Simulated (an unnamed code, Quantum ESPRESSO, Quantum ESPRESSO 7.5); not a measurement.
# 1T-SbSeI, 1 layer: simulated STM images

Aim: filled- and empty-state images of 1T-SbSeI, 1 layer in the Tersoff-Hamann picture.

Method: plane-wave DFT, PBE, GBRV ultrasoft pseudopotentials (geometry and cross-check by the unnamed code with PAW datasets; geometry under PBE), in Quantum ESPRESSO 7.5.

## (1) Set-up

The cell holds 3 atoms: 1 I, 1 Sb and 1 Se. Cell: a = 4.201 Å, b = 4.201 Å, c = 19.000 Å, α = 90.0°, β = 90.0°, γ = 120.0°. It derives from SbSeI. Vacuum lies along c.

Coordinates:

```cif
data_structure
_symmetry_space_group_name_H-M 'P 1'
_symmetry_Int_Tables_number 1
_cell_length_a 4.2008
_cell_length_b 4.2008
_cell_length_c 18.9995
_cell_angle_alpha 90.000
_cell_angle_beta 90.000
_cell_angle_gamma 120.000
_cell_volume 290.35
loop_
_atom_site_label
_atom_site_type_symbol
_atom_site_fract_x
_atom_site_fract_y
_atom_site_fract_z
_atom_site_occupancy
I1 I 0.66667 0.33333 0.42106 1
Sb2 Sb 0.00000 0.00000 0.51184 1
Se3 Se 0.33333 0.66667 0.57894 1
```

This sheet is a model structure: its symmetry is held, and its stability is not tested here.

## (2) Geometry from the unnamed code

The geometry comes first, from a plane-wave PAW code, so that the later runs on this slab share one structure.

Contents of input.yaml:

```yaml
crystal:
  lattice:
    - [4.20075, 0.0, 0.0]
    - [-2.100375, 3.6379562149, 0.0]
    - [0.0, 0.0, 18.999515353]
  atoms:
    - { symbol: I, position: [0.6666666667, 0.3333333333, 0.421063372] }
    - { symbol: Sb, position: [0.0, 0.0, 0.5118424717] }
    - { symbol: Se, position: [0.3333333333, 0.6666666667, 0.578936628] }
kpoints:
  mp_grid: { grid: [6, 6, 1] }
hamiltonian:
  xc: pbe
scf:
  occupations: { method: fermi_dirac, width: 0.05 }
  convergence: { dr2_threshold: 1.0e-08 }
relax:
  f_tol: 0.02
output:
  write_potential: true
  write_density: true
  volumetric_format: npy
```

The run is started by

```console
dft run input.yaml --threads 2 --pin off --max-ram 4096MiB --backend cpu --events-out ev --progress --plain --runs-dir out
```

Numbers of over 12 decimals in the logs are rounded to 6 here.

The program printed:

```text
Engine: dft, aarch64-unknown-linux-gnu
Pseudopotentials: kind: paw
Pseudopotential: I, paw, valence charge 17, recommended cutoff 420 eV (normal), I.paw
Pseudopotential: Sb, paw, valence charge 15, recommended cutoff 420 eV (normal), Sb.paw
Pseudopotential: Se, paw, valence charge 16, recommended cutoff 420 eV (normal), Se.paw
Functional definition: PBE
  parameter kappa = 0.804
  parameter beta = 0.066725
  exchange = pbe_x(kappa = kappa, mu = beta*pi^2/3)
  correlation = pbe_c(beta = beta)
Crystal: 3 atoms, lattice volume = 290.353 Å³
Basis set: ecut = 420 eV, 5577 PW (Γ), exchange–correlation on 60×60×256 points (8 copies of the dense FFT grid, shifted against one another)
Bands: 29, of which v1, the nominal top of the filled ones, is band 24 counted from 1 (23 counted from 0)
Symmetry: 6 space group operations
Space group: P3m1 (ITA 156), of the structure as read, at distance tolerance 6.6e-5 Å
k-points: 7 of 36 (time reversal used)
Non-local potential: I, projectors of the file, l = 0: 2, l = 1: 2, l = 2: 2, l = 3: 2
Non-local potential: Sb, projectors of the file, l = 0: 2, l = 1: 2, l = 2: 2, l = 3: 2
Non-local potential: Se, projectors of the file, l = 0: 2, l = 1: 2, l = 2: 3, l = 3: 1
PAW form: soft (Blöchl's): semilocal exchange-correlation on the pseudo side does not see the compensation charge
PAW one-centre angular grid: I, 590 points (default); XC on 64 Gauss nodes
PAW one-centre angular grid: Sb, 590 points (default); XC on 64 Gauss nodes
PAW one-centre angular grid: Se, 590 points (default); XC on 64 Gauss nodes
Initial density: superposition of atomic densities (neutral atoms: chi_scale 0, normalization atom), corrected by the library's trained network
Initial wavefunctions: pseudopotential atomic-orbital guess
Functional: x = pbe(κ = 0.804, μ = 0.219515), c = pbe(β = 0.066725)
SCF iter   1: F=—  HF=-19466.928787 eV  |F-HF|=—  |Δ(HF+E_count)|=         —  Δρ=1.03e-3  dr2=2.08e-2  ethr=1.77e-3  ⟨swp⟩=10.3  Hψ=1105  notcnv=0
preconditioner: auto → Resta (q_TF=auto, 2.021 Å⁻¹)  ε∞=1.9  [insulator: Δε(μ)=0.666 eV  Ē_g=9.510 eV  σ=0.050 eV  W_gap=1.00  n_scr=54 (ndim 8)  ℏωp=9.2 eV  f_vac=0.664  D(μ)=0.00/eV (n_scr^D=0)  ε∞_Penn≈1.9  vacuum switching on, ρ_ref=6.6e-3 e/Å³]
SCF iter   2: F=—  HF=-19466.930909 eV  |F-HF|=—  |Δ(HF+E_count)|=   2.12e-3  Δρ=1.26e-3  dr2=2.70e-2  ethr=4.34e-5  ⟨swp⟩=3.0  Hψ=401  notcnv=0  defer=5
SCF iter   3: F=—  HF=-19466.928202 eV  |F-HF|=—  |Δ(HF+E_count)|=   2.71e-3  Δρ=3.91e-4  dr2=1.78e-3  ethr=4.34e-5  ⟨swp⟩=2.3  Hψ=251  notcnv=0  defer=5
SCF iter   4: F=—  HF=-19466.928488 eV  |F-HF|=—  |Δ(HF+E_count)|=   2.87e-4  Δρ=1.57e-4  dr2=1.26e-4  ethr=3.72e-6  ⟨swp⟩=2.3  Hψ=247  notcnv=0  defer=5
SCF iter   5: F=—  HF=-19466.928619 eV  |F-HF|=—  |Δ(HF+E_count)|=   1.30e-4  Δρ=6.57e-5  dr2=1.67e-5  ethr=2.63e-7  ⟨swp⟩=2.1  Hψ=291  notcnv=0  defer=5
SCF iter   6: F=—  HF=-19466.928621 eV  |F-HF|=—  |Δ(HF+E_count)|=   2.08e-6  Δρ=2.10e-5  dr2=1.97e-6  ethr=3.49e-8  ⟨swp⟩=2.0  Hψ=282  notcnv=0  defer=5
SCF iter   7: F=—  HF=-19466.928564 eV  |F-HF|=—  |Δ(HF+E_count)|=   5.72e-5  Δρ=5.29e-6  dr2=1.31e-7  ethr=4.10e-9  ⟨swp⟩=2.6  Hψ=364  notcnv=0  defer=5
SCF iter   8: F=—  HF=-19466.928564 eV  |F-HF|=—  |Δ(HF+E_count)|=   1.57e-7  Δρ=1.76e-6  dr2=1.63e-8  ethr=2.74e-10  ⟨swp⟩=2.0  Hψ=366  notcnv=0  defer=5
SCF iter   9: F=-19466.928564 eV  HF=-19466.928564 eV  |F-HF|=1.70e-9  |Δ(HF+E_count)|=   3.11e-8  Δρ=4.51e-7  dr2=7.76e-10  ethr=2.08e-11  ⟨swp⟩=9.1  Hψ=1254  notcnv=0
SCF 1 converged in 9 iterations: F = -19466.928564 eV  dr2 = 7.76e-10
  greatest PAW one-centre occupation: 1.000 electrons in one spin orbital (limit 2), on the Se atom at site 2 (counted from 0), in its partial waves of l = 2
relax step   1: F+E_penalty+E_count = -19466.92856379 eV  Δ(F+E_penalty+E_count) = +0.000e0 eV  max|allowed force component| = 2.017e0 eV/Å  Δτ_max = 0.0000 Å  (9 SCF iters, accepted)
Initial density: handed on by an earlier stage of this run
Initial wavefunctions: those handed on with the density
iter 1 solved again at ethr=4.45e-4 eV; its pass at ethr=3.10e-3 eV (dr2=2.14e-1 eV) is discarded
SCF iter   1: F=—  HF=-19467.355682 eV  |F-HF|=—  |Δ(HF+E_count)|=         —  Δρ=3.81e-3  dr2=2.13e-1  ethr=4.45e-4  ⟨swp⟩=1.0  Hψ=957  notcnv=0  defer=4
preconditioner: auto → Resta (q_TF=auto, 2.021 Å⁻¹)  ε∞=2.0  [insulator: Δε(μ)=1.086 eV  Ē_g=9.213 eV  σ=0.050 eV  W_gap=1.00  n_scr=54 (ndim 8)  ℏωp=9.2 eV  f_vac=0.646  D(μ)=0.00/eV (n_scr^D=0)  ε∞_Penn≈2.0  vacuum switching on, ρ_ref=6.2e-3 e/Å³]
SCF iter   2: F=—  HF=-19467.371456 eV  |F-HF|=—  |Δ(HF+E_count)|=   1.58e-2  Δρ=4.29e-3  dr2=4.02e-1  ethr=4.43e-4  ⟨swp⟩=4.1  Hψ=347  notcnv=0  defer=4
SCF iter   3: F=—  HF=-19467.329831 eV  |F-HF|=—  |Δ(HF+E_count)|=   4.16e-2  Δρ=1.75e-3  dr2=1.29e-2  ethr=4.43e-4  ⟨swp⟩=3.1  Hψ=291  notcnv=0  defer=4
SCF iter   4: F=—  HF=-19467.328622 eV  |F-HF|=—  |Δ(HF+E_count)|=   1.21e-3  Δρ=3.12e-4  dr2=3.19e-4  ethr=2.68e-5  ⟨swp⟩=2.1  Hψ=267  notcnv=0  defer=4
SCF iter   5: F=—  HF=-19467.328667 eV  |F-HF|=—  |Δ(HF+E_count)|=   4.48e-5  Δρ=9.36e-5  dr2=2.86e-5  ethr=6.66e-7  ⟨swp⟩=2.3  Hψ=307  notcnv=0  defer=4
SCF iter   6: F=—  HF=-19467.328665 eV  |F-HF|=—  |Δ(HF+E_count)|=   1.23e-6  Δρ=2.64e-5  dr2=4.38e-6  ethr=5.95e-8  ⟨swp⟩=2.1  Hψ=274  notcnv=0  defer=4
SCF iter   7: F=—  HF=-19467.328608 eV  |F-HF|=—  |Δ(HF+E_count)|=   5.76e-5  Δρ=8.99e-6  dr2=3.49e-7  ethr=9.12e-9  ⟨swp⟩=2.0  Hψ=253  notcnv=0  defer=4
SCF iter   8: F=—  HF=-19467.328608 eV  |F-HF|=—  |Δ(HF+E_count)|=   1.14e-7  Δρ=2.58e-6  dr2=1.96e-8  ethr=7.27e-10  ⟨swp⟩=2.1  Hψ=352  notcnv=0  defer=4
SCF iter   9: F=-19467.328608 eV  HF=-19467.328608 eV  |F-HF|=3.77e-9  |Δ(HF+E_count)|=   3.75e-8  Δρ=7.35e-7  dr2=1.34e-9  ethr=2.08e-11  ⟨swp⟩=9.0  Hψ=1216  notcnv=0
SCF 2 converged in 9 iterations: F = -19467.328608 eV  dr2 = 1.34e-9
relax step   2: F+E_penalty+E_count = -19467.32860784 eV  Δ(F+E_penalty+E_count) = -4.000e-1 eV  max|allowed force component| = 6.062e-1 eV/Å  Δτ_max = 0.1969 Å  (9 SCF iters, accepted)
SCF iter   1: F=—  HF=-19467.366959 eV  |F-HF|=—  |Δ(HF+E_count)|=         —  Δρ=2.27e-3  dr2=2.45e-2  ethr=2.00e-3  ⟨swp⟩=4.6  Hψ=548  notcnv=0  defer=4
preconditioner: auto → Resta (q_TF=auto, 2.021 Å⁻¹)  ε∞=2.1  [insulator: Δε(μ)=1.271 eV  Ē_g=8.970 eV  σ=0.050 eV  W_gap=1.00  n_scr=54 (ndim 8)  ℏωp=9.2 eV  f_vac=0.636  D(μ)=0.00/eV (n_scr^D=0)  ε∞_Penn≈2.1  vacuum switching on, ρ_ref=5.8e-3 e/Å³]
SCF iter   2: F=—  HF=-19467.363974 eV  |F-HF|=—  |Δ(HF+E_count)|=   2.98e-3  Δρ=1.19e-3  dr2=6.47e-3  ethr=5.11e-5  ⟨swp⟩=2.6  Hψ=337  notcnv=0  defer=4
SCF iter   3: F=—  HF=-19467.363023 eV  |F-HF|=—  |Δ(HF+E_count)|=   9.51e-4  Δρ=6.12e-4  dr2=2.33e-3  ethr=1.35e-5  ⟨swp⟩=2.0  Hψ=257  notcnv=0  defer=4
SCF iter   4: F=—  HF=-19467.363419 eV  |F-HF|=—  |Δ(HF+E_count)|=   3.96e-4  Δρ=5.35e-4  dr2=5.66e-3  ethr=4.86e-6  ⟨swp⟩=2.0  Hψ=229  notcnv=0  defer=4  recentre
SCF iter   5: F=—  HF=-19467.362844 eV  |F-HF|=—  |Δ(HF+E_count)|=   5.75e-4  Δρ=2.11e-4  dr2=2.70e-4  ethr=4.86e-6  ⟨swp⟩=2.0  Hψ=221  notcnv=0  defer=4
SCF iter   6: F=—  HF=-19467.362845 eV  |F-HF|=—  |Δ(HF+E_count)|=   7.91e-7  Δρ=4.23e-5  dr2=8.58e-6  ethr=5.63e-7  ⟨swp⟩=2.0  Hψ=220  notcnv=0  defer=4
SCF iter   7: F=—  HF=-19467.362766 eV  |F-HF|=—  |Δ(HF+E_count)|=   7.90e-5  Δρ=8.96e-6  dr2=4.34e-7  ethr=1.79e-8  ⟨swp⟩=2.0  Hψ=284  notcnv=0  defer=4
SCF iter   8: F=—  HF=-19467.362766 eV  |F-HF|=—  |Δ(HF+E_count)|=   2.37e-7  Δρ=1.92e-6  dr2=1.12e-8  ethr=9.03e-10  ⟨swp⟩=2.0  Hψ=289  notcnv=0  defer=4
SCF iter   9: F=-19467.362766 eV  HF=-19467.362766 eV  |F-HF|=1.97e-9  |Δ(HF+E_count)|=   2.80e-8  Δρ=5.17e-7  dr2=3.21e-9  ethr=2.08e-11  ⟨swp⟩=9.0  Hψ=1198  notcnv=0
SCF 3 converged in 9 iterations: F = -19467.362766 eV  dr2 = 3.21e-9
relax step   3: F+E_penalty+E_count = -19467.36276584 eV  Δ(F+E_penalty+E_count) = -3.416e-2 eV  max|allowed force component| = 6.251e-1 eV/Å  Δτ_max = 0.1309 Å  (9 SCF iters, accepted)
[...]
relax step   4: F+E_penalty+E_count = -19467.38391408 eV  Δ(F+E_penalty+E_count) = -2.115e-2 eV  max|allowed force component| = 1.283e-1 eV/Å  Δτ_max = 0.0353 Å  (9 SCF iters, accepted)
SCF iter   1: F=—  HF=-19467.385275 eV  |F-HF|=—  |Δ(HF+E_count)|=         —  Δρ=2.85e-4  dr2=3.17e-3  ethr=3.84e-5  ⟨swp⟩=3.0  Hψ=405  notcnv=0  defer=3
preconditioner: auto → Resta (q_TF=auto, 2.021 Å⁻¹)  ε∞=2.1  [insulator: Δε(μ)=1.283 eV  Ē_g=9.011 eV  σ=0.050 eV  W_gap=1.00  n_scr=54 (ndim 8)  ℏωp=9.2 eV  f_vac=0.638  D(μ)=0.00/eV (n_scr^D=0)  ε∞_Penn≈2.1  vacuum switching on, ρ_ref=5.9e-3 e/Å³]
SCF iter   2: F=—  HF=-19467.385631 eV  |F-HF|=—  |Δ(HF+E_count)|=   3.56e-4  Δρ=5.45e-4  dr2=6.91e-3  ethr=6.61e-6  ⟨swp⟩=1.7  Hψ=267  notcnv=0  defer=3
SCF iter   3: F=—  HF=-19467.384991 eV  |F-HF|=—  |Δ(HF+E_count)|=   6.40e-4  Δρ=2.16e-4  dr2=7.14e-4  ethr=6.61e-6  ⟨swp⟩=1.1  Hψ=201  notcnv=0  defer=3
SCF iter   4: F=—  HF=-19467.384918 eV  |F-HF|=—  |Δ(HF+E_count)|=   7.34e-5  Δρ=3.21e-5  dr2=7.17e-6  ethr=1.49e-6  ⟨swp⟩=1.4  Hψ=203  notcnv=0  defer=3
SCF iter   5: F=—  HF=-19467.384857 eV  |F-HF|=—  |Δ(HF+E_count)|=   6.05e-5  Δρ=1.17e-5  dr2=3.73e-7  ethr=1.49e-8  ⟨swp⟩=2.4  Hψ=270  notcnv=0  defer=3
SCF iter   6: F=—  HF=-19467.384857 eV  |F-HF|=—  |Δ(HF+E_count)|=   1.17e-7  Δρ=4.08e-6  dr2=7.71e-8  ethr=7.76e-10  ⟨swp⟩=2.0  Hψ=298  notcnv=0  defer=3
SCF iter   7: F=-19467.384857 eV  HF=-19467.384857 eV  |F-HF|=7.64e-10  |Δ(HF+E_count)|=   2.84e-8  Δρ=9.11e-7  dr2=4.05e-9  ethr=2.08e-11  ⟨swp⟩=7.0  Hψ=1296  notcnv=0
SCF 5 converged in 7 iterations: F = -19467.384857 eV  dr2 = 4.05e-9
relax step   5: F+E_penalty+E_count = -19467.38485750 eV  Δ(F+E_penalty+E_count) = -9.434e-4 eV  max|allowed force component| = 1.018e-2 eV/Å  Δτ_max = 0.0091 Å  (7 SCF iters, accepted)
NSCF: frozen V_eff on 7 k-points
the band table was solved once a step of the walk had ended and its energy, with any forces and stress, was formed, with the checks that follow a solve (1179 applications of the Hamiltonian). They found nothing against the state; the energy, forces and stress were not computed again (output.eigenvalues in the input reference)
SCF converged after 7 iterations
Free energy (F): -19467.384857 eV
Harris-Foulkes:  -19467.384857 eV  (|F-HF|=7.64e-10)
Internal energy: -19467.384857 eV  (E = F + TS)
E sigma→0 (E₀):  -19467.384857 eV
Entropy (-TS):   -0.000001 eV (-0.000 meV/atom)
Fermi energy:    -0.803709 eV
--- Per-component energies (eV) ---
  E_band       = -1362.597386
  E_kinetic    = 510.905571
  E_local      = -28280.516937  (includes V_loc(G=0)·N_el)
  E_nonlocal   = -326.111186
  E_hartree    = 13870.709006
  E_xc         = -369.444046
  E_vxc        = -321.045584  (∫ρ·V_xc dr)
  E_paw        = -11300.176967  (= ΣΔE_a)
  E_vpaw       = -687.243893  (= ΣTr[D̂ρ^β])
  E_aug_tail   = -0.000599  (compensation charges beyond the density's cutoff)
  E_ewald      = 6427.250303
  E_smearing   = -0.000001  (= −TS)
  E_closure    = 0.000000  (closes the sum)
  Σ components = -19467.384857   (vs F -19467.384857, Δ=0.00e0)
--- Forces (eV/Å), atoms counted from 1 ---
  atom   1  I     -0.00000000     0.00000000    -0.01018820
  atom   2  Sb     0.00000000     0.00000000     0.00488392
  atom   3  Se     0.00000000    -0.00000000     0.00528177
  max |Σ_I F_I| component: 2.25e-5 eV/Å
--- Band table (eV; the first three rows and the last of 7) ---
  k-point 0: bands = [... 20 lower, -3.0599, -2.2344, -2.2344, -2.0334, -0.2128, 0.6191, 0.6191, 3.6586, ... 1 higher]
  k-point 1: bands = [... 20 lower, -3.3524, -2.9053, -2.2541, -1.5022, 0.1399, 1.0047, 1.1182, 3.9978, ... 1 higher]
  k-point 2: bands = [... 20 lower, -4.0636, -2.8717, -2.4372, -2.0985, 0.5158, 1.5375, 1.8552, 3.7494, ... 1 higher]
  k-point 6: bands = [... 20 lower, -4.8495, -2.9965, -2.9253, -1.8717, 1.5576, 1.6324, 2.0715, 5.5641, ... 1 higher]
--- Relaxed structure (5 steps of the walk, 5 accepted, 0 SCFs on fresh bases) ---
  F+E_penalty+E_count = -19467.38485750 eV   max|allowed force component| = 1.018e-2 eV/Å
  atoms:
    - { symbol: I, position: [0.666667, 0.333333, 0.404997] }
    - { symbol: Sb, position: [1.1208570188778994e-18, 0, 0.515191] }
    - { symbol: Se, position: [0.333333, 0.666667, 0.591654] }
```

It took 11 s on 2 threads of Arm Neoverse V2, shared host; peak memory 0.51 GiB.

The steps of the relaxation:

```tsv
step	energy less that of the first step (eV)	largest force component (eV/Å)
1	0.0000	2.0174
2	-0.4000	0.6062
3	-0.4342	0.6251
4	-0.4553	0.1283
5	-0.4563	0.0102
```

The atoms that moved most (Å):

```tsv
atom	dx	dy	dz	length
I1	0.000	0.000	-0.305	0.305
Se3	0.000	0.000	0.242	0.242
Sb2	0.000	0.000	0.064	0.064
```

The relaxed structure:

```cif
data_structure
_symmetry_space_group_name_H-M 'P 1'
_symmetry_Int_Tables_number 1
_cell_length_a 4.2007
_cell_length_b 4.2007
_cell_length_c 18.9995
_cell_angle_alpha 90.000
_cell_angle_beta 90.000
_cell_angle_gamma 120.000
_cell_volume 290.35
loop_
_atom_site_label
_atom_site_type_symbol
_atom_site_fract_x
_atom_site_fract_y
_atom_site_fract_z
_atom_site_occupancy
I1 I 0.66667 0.33333 0.40500 1
Sb2 Sb 0.00000 0.00000 0.51519 1
Se3 Se 0.33333 0.66667 0.59165 1
```

The relaxation lowers the energy by 152 meV an atom.

Numbers from this step:

```
free energy         : -19467.3849 eV
Fermi energy        : -0.8037 eV
gap by band count   : 1.289 eV
symmetry operations : 6
```

(Continued in part 2 of 4.)

[Logs are printed without paths, hosts, clocks, repeated set-up lines and the standing remarks that a program may print on its own settings, such as how far it seeks lower states.]

[Hosts, paths, dates, database ids (printed as entryN), source tags and the programs' standing remarks are cut or masked in the printed files.]

[Maps of the electrostatic potential energy from the unnamed code leave out the sawtooth potential of an applied field or a dipole correction, so their vacuum need not be flat; planar profiles and work functions include it.]
